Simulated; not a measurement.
# What other settings do to the phonons of Mg3TlN (built on the sites of a database entry of Ca3TlN)

Wanted: the effect of changed and faulty phonon settings on Mg3TlN (built on the sites of a database entry of Ca3TlN).

Program: an electronic-structure code. Level of theory: DFT LDA, scalar-relativistic, plane waves, PAW. Results are calculated unless marked as measured.

This is a report of a sequence of runs, with most program output left out.

The structure was built from a prototype and need not be the compound's stable phase.

### 1. Set-up

It takes space group Pm-3m (No. 221, cubic). Conventional cell: a = 4.303 Å, b = 4.303 Å, c = 4.303 Å, α = 90.00°, β = 90.00°, γ = 90.00°. Mg has 2 N at 2.15 Å nearest. Nearest to Tl lie 12 Mg at 3.04 Å. N has 6 Mg at 2.15 Å nearest. Farther neighbours and most contacts between anions are not listed.

Coordinates:

```cif
data_structure
_symmetry_space_group_name_H-M 'P 1'
_symmetry_Int_Tables_number 1
_cell_length_a 4.3031
_cell_length_b 4.3031
_cell_length_c 4.3031
_cell_angle_alpha 90.000
_cell_angle_beta 90.000
_cell_angle_gamma 90.000
_cell_volume 79.68
loop_
_atom_site_label
_atom_site_type_symbol
_atom_site_fract_x
_atom_site_fract_y
_atom_site_fract_z
_atom_site_occupancy
Mg1 Mg 0.50000 0.50000 0.00000 1
Mg2 Mg 0.50000 0.00000 0.50000 1
Mg3 Mg 0.00000 0.50000 0.50000 1
Tl4 Tl 0.00000 0.00000 0.00000 1
N5 N 0.50000 0.50000 0.50000 1
```

### 2. Zone-centre response

The cell comes from relaxations at this level that are not shown. The zone centre comes first: it holds the modes that light can see, as far as symmetry allows. No field response is asked, since the mesh shows no gap.

File input.yaml:

```yaml
crystal:
  lattice:
    - [4.3030868595, 0.0, 0.0]
    - [0.0, 4.3030868595, 0.0]
    - [0.0, 0.0, 4.3030868595]
  atoms:
    - { symbol: Mg, position: [0.5, 0.5, 0.0] }
    - { symbol: Mg, position: [0.5, 0.0, 0.5] }
    - { symbol: Mg, position: [0.0, 0.5, 0.5] }
    - { symbol: Tl, position: [0.0, 0.0, 0.0] }
    - { symbol: "N", position: [0.5, 0.5, 0.5] }
kpoints:
  mp_grid: { grid: [8, 8, 8] }
hamiltonian:
  xc: lda
scf:
  occupations: { method: methfessel_paxton, width: 0.15 }
output:
  eigenvalues: true
phonons:
  method: dfpt
```

Run with:

```
$ dft run input.yaml --threads 8 --pin off --max-ram 14336MiB --backend cpu --events-out ev --progress --plain --runs-dir out
```

Run time: 17 s. Hardware: 8 threads of Arm Neoverse V2, shared host; peak memory 1.1 GiB.

Numbers from this step:

```
volume per atom                                         : 15.94 Å³
gap on the k-mesh                                       : 0 eV
sum-rule residual before enforcement                    : 1.72e-5 eV/Å²
point group                                             : m-3m
highest optical mode at the zone centre (no LO-TO term) : 448.6 cm⁻¹
lowest optical zone-centre mode                         : 134.4 cm⁻¹
```

Patterns of degenerate modes are one choice out of their space. Modes at Γ, with each element's share of the kinetic energy:

| mode | frequency (cm⁻¹) | symmetry | Mg % | Tl % | N % |
| --- | --- | --- | --- | --- | --- |
| 1 | 0.0 | acoustic | 25 | 70 | 5 |
| 2 | 0.0 | acoustic | 25 | 70 | 5 |
| 3 | 0.0 | acoustic | 25 | 70 | 5 |
| 4 | 134.4 | T1u | 59 | 29 | 12 |
| 5 | 134.4 | T1u | 59 | 29 | 12 |
| 6 | 134.4 | T1u | 59 | 29 | 12 |
| 7 | 204.3 | T2u | 100 | 0 | 0 |
| 8 | 204.3 | T2u | 100 | 0 | 0 |
| 9 | 204.3 | T2u | 100 | 0 | 0 |
| 10 | 298.3 | T1u | 84 | 0 | 16 |
| 11 | 298.3 | T1u | 84 | 0 | 16 |
| 12 | 298.3 | T1u | 84 | 0 | 16 |
| 13 | 448.6 | T1u | 33 | 0 | 67 |
| 14 | 448.6 | T1u | 33 | 0 | 67 |
| 15 | 448.6 | T1u | 33 | 0 | 67 |

Displacements in mode 6 (134.4 cm⁻¹), the largest set to 1:
```
Mg1  0.15 -0.59 -1.00
Mg2  0.15 -0.79 -0.75
Mg3  0.20 -0.59 -0.75
Tl4 -0.07  0.28  0.35
N5   0.17 -0.67 -0.85
```

Displacements in mode 10 (298.3 cm⁻¹), the largest set to 1:
```
Mg1  0.00  0.26  1.00
Mg2  0.00 -0.28 -0.91
Mg3  0.00  0.26 -0.91
Tl4  0.00 -0.01  0.03
N5   0.00 -0.27  0.95
```

Before it was imposed, the acoustic sum rule was missed by 1.7e-5 eV/Å². Small misses are needed for a sound result but don't prove that mesh and cutoff are converged. The lowest optical mode is real, 134 cm⁻¹.

### 3. Phonons on a q mesh

Stability and thermal properties need the whole zone. Linear response on a 2×2×2 q mesh gives force constants as far as a supercell of that size would.

Changes to input.yaml since step 2:

```diff
@@ -21 +21,8 @@
   method: dfpt
+  qmesh: [2, 2, 2]
+  temperatures: { t_max: 1000, t_step: 50 }
+  qpath:
+    path:
+      - [[0.0, 0.0, 0.0], [0.0, 0.5, 0.0], [0.5, 0.5, 0.0], [0.0, 0.0, 0.0], [0.5, 0.5, 0.5], [0.0, 0.5, 0.0]]
+      - [[0.5, 0.5, 0.5], [0.5, 0.5, 0.0]]
+    npoints: 10
```

The job ended after 79 s (8 threads; peak memory 1 GiB; 10 min of CPU time).

This step gave:

```yaml
sum_rule_residual_before_enforcement: 2.22e-5 eV/Å²
lowest_frequency_on_the_path: 0 cm⁻¹
highest_frequency_on_the_path_or_at_a_solved_wavevector: 457 cm⁻¹
mean_frequency: 233.1 cm⁻¹
debye_temperature_second_moment: 488 K
logarithmic_mean_frequency: 196.3 cm⁻¹
lowest_mode_on_the_q_mesh_acoustic_modes_at_gamma_apart: 67.03 cm⁻¹
zero_point_energy_per_atom: 43.36 meV
heat_capacity_at_300_k: 22.05 J/(mol atoms K)
vibrational_entropy_at_300_k: 27.99 J/(mol atoms K)
edges_of_the_widest_gap_between_branches_on_path_and_mesh: 82.7, 130.3 cm⁻¹
```

Frequencies (cm⁻¹) solved at each irreducible wavevector; negative means imaginary. Frequencies by wavevector, by row:

| q in reciprocal lattice units | star | mode 1 | mode 2 | mode 3 | mode 4 | mode 13 | mode 14 | mode 15 |
| --- | --- | --- | --- | --- | --- | --- | --- | --- |
| 0 0 0 | 1 | 0 | 0 | 0 | 134.4 | 448.6 | 448.6 | 448.6 |
| 0 0 -0.5 | 3 | 68.9 | 68.9 | 82.7 | 156.7 | 389.5 | 447.3 | 447.3 |
| 0 -0.5 -0.5 | 3 | 67 | 67 | 77.7 | 130.3 | 388.4 | 388.4 | 457 |
| -0.5 -0.5 -0.5 | 1 | 72.8 | 72.8 | 72.8 | 135.8 | 382.7 | 382.7 | 423.4 |

Symmetry leaves 4 wavevectors to solve. The lowest mode among them, the acoustic zeros apart, lies at q = (0, -0.5, -0.5) and is real, 67.0 cm⁻¹.

### 4. Test: a larger cell

The change under test: a larger cell. A larger cell should soften most modes. Against the base run the input also has a cap on SCF iterations.

Changes to input.yaml since step 3:

```diff
@@ -2,5 +2,5 @@
   lattice:
-    - [4.3030868595, 0.0, 0.0]
-    - [0.0, 4.3030868595, 0.0]
-    - [0.0, 0.0, 4.3030868595]
+    - [4.5612720711, 0.0, 0.0]
+    - [0.0, 4.5612720711, 0.0]
+    - [0.0, 0.0, 4.5612720711]
   atoms:
@@ -17,2 +17,3 @@
   occupations: { method: methfessel_paxton, width: 0.15 }
+  max_iter: 90
 output:
```

It took 87 s on 8 threads; peak memory 1.2 GiB; 11 min of CPU time.

The run finished. A setting was moved off its sound value on purpose, so it serves as a test and not as the result.

The fault put into the input: a cell 6 % too long on each side.

### 5. Test: response accuracy low

The change under test: response accuracy low. The key sets when the response loops end.

Changes to input.yaml since step 4:

```diff
@@ -2,5 +2,5 @@
   lattice:
-    - [4.5612720711, 0.0, 0.0]
-    - [0.0, 4.5612720711, 0.0]
-    - [0.0, 0.0, 4.5612720711]
+    - [4.3030868595, 0.0, 0.0]
+    - [0.0, 4.3030868595, 0.0]
+    - [0.0, 0.0, 4.3030868595]
   atoms:
@@ -17,3 +17,2 @@
   occupations: { method: methfessel_paxton, width: 0.15 }
-  max_iter: 90
 output:
@@ -29 +28,2 @@
     npoints: 10
+  response_accuracy: low
```

Wall time 73 s (8 threads); peak memory 1 GiB.

Numbers from this step:

```yaml
sum_rule_residual_before_enforcement: 7.28e-5 eV/Å²
```

Frequencies (cm⁻¹) solved at each irreducible wavevector; negative means imaginary. Frequencies by wavevector, by row:

| q in reciprocal lattice units | star | mode 1 | mode 2 | mode 3 | mode 4 | mode 13 | mode 14 | mode 15 |
| --- | --- | --- | --- | --- | --- | --- | --- | --- |
| 0 0 0 | 1 | 0 | 0 | 0 | 134.4 | 448.6 | 448.6 | 448.6 |
| 0 0 -0.5 | 3 | 68.9 | 68.9 | 82.7 | 156.7 | 389.5 | 447.3 | 447.3 |
| 0 -0.5 -0.5 | 3 | 67 | 67 | 77.7 | 130.3 | 388.4 | 388.4 | 457 |
| -0.5 -0.5 -0.5 | 1 | 72.8 | 72.8 | 72.8 | 135.8 | 382.7 | 382.7 | 423.4 |

Patterns of degenerate modes are one choice out of their space. The modes at Γ (shares of kinetic energy by element, %):

(Unchanged from step 2.)

With response accuracy low the modes on the same q mesh, paired by rank, move by less than 0.1 cm⁻¹.

### 6. Summary of results

```
highest optical mode at the zone centre (no LO-TO term), base                  : 449 cm⁻¹
lowest optical zone-centre mode, base                                          : 134 cm⁻¹
highest optical mode at the zone centre (no LO-TO term), response accuracy low : 449 cm⁻¹
lowest optical zone-centre mode, response accuracy low                         : 134 cm⁻¹
```

What this shows: Of the tests that ran, the largest move (169.7 cm⁻¹) comes with a larger cell. With a larger cell the modes on the same q mesh, paired by rank, move by up to 169.7 cm⁻¹, and the result is not to be trusted. With response accuracy low the modes on the same q mesh, paired by rank, move by less than 0.1 cm⁻¹. The q mesh stands for a supercell only 8.6 Å across, so branches between the solved wavevectors are rough. With no gap, or one that is small against the smearing, the frequencies hang on the k mesh and the smearing, most of all near Kohn anomalies. Spin-orbit coupling is left out, which can matter for the heavy elements here. A phonon run warned that its eigensolver left some bands unconverged in a pass. The starting cell was built on a prototype and not taken from a measurement, so the phase need not exist. These are harmonic frequencies at zero temperature: anharmonic shifts, linewidths and thermal expansion are left out.

[Logs are printed without paths, hosts, clocks, repeated set-up lines and the standing remarks that a program may print on its own settings, such as how far it seeks lower states.]

[Hosts, paths, dates, database ids (printed as entryN), source tags and the programs' standing remarks are cut or masked in the printed files.]
